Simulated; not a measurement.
Records of electronic-structure calculations.

```
A hypothetical structure for CaMg6Sc
1.0
     4.52019    0.00000    0.00000
     0.00000    4.69378    4.69078
     0.00000   -4.69378    4.69078
Sc Ca Mg
1 1 6
Direct
  0.50000 0.12439 0.12439
  0.50000 0.62438 0.62438
  0.00000 0.88704 0.88704
  0.00000 0.36174 0.36174
  0.00000 0.36171 0.88705
  0.00000 0.88705 0.36171
  0.50000 0.12439 0.62439
  0.50000 0.62439 0.12439
# method: DFT, r2SCAN, plane-wave PAW, files of the set soft_1, scalar-relativistic, no spin, cell and ions relaxed at zero pressure; PAW set soft_1 (and 1 further level or step)
# program: unnamed code
# settings of one run: cutoff 500 eV, 5×5×5 k-mesh, Fermi-Dirac occupations, smearing width 0.05 eV, PAW set soft 1
# cost: 2 runs, 5 min in all on 4 threads of Arm Neoverse V2, shared host (the runs of this entry)
# notes: Bands cross the Fermi level, so it is a metal or semimetal at this level. The electron count is odd, which forces that without spin polarisation or a larger cell.
# space group, relaxed: P4/mmm
# conventional cell: a = 6.636, b = 6.636, c = 4.520 Å; α = 90.0°, β = 90.0°, γ = 90.0°
# volume per atom: 24.88 Å³ (guess 24.27)
```

[Logs are printed without paths, hosts, clocks, repeated set-up lines and the standing remarks that a program may print on its own settings, such as how far it seeks lower states.]

[Hosts, paths, dates, database ids (printed as entryN), source tags and the programs' standing remarks are cut or masked in the printed files.]
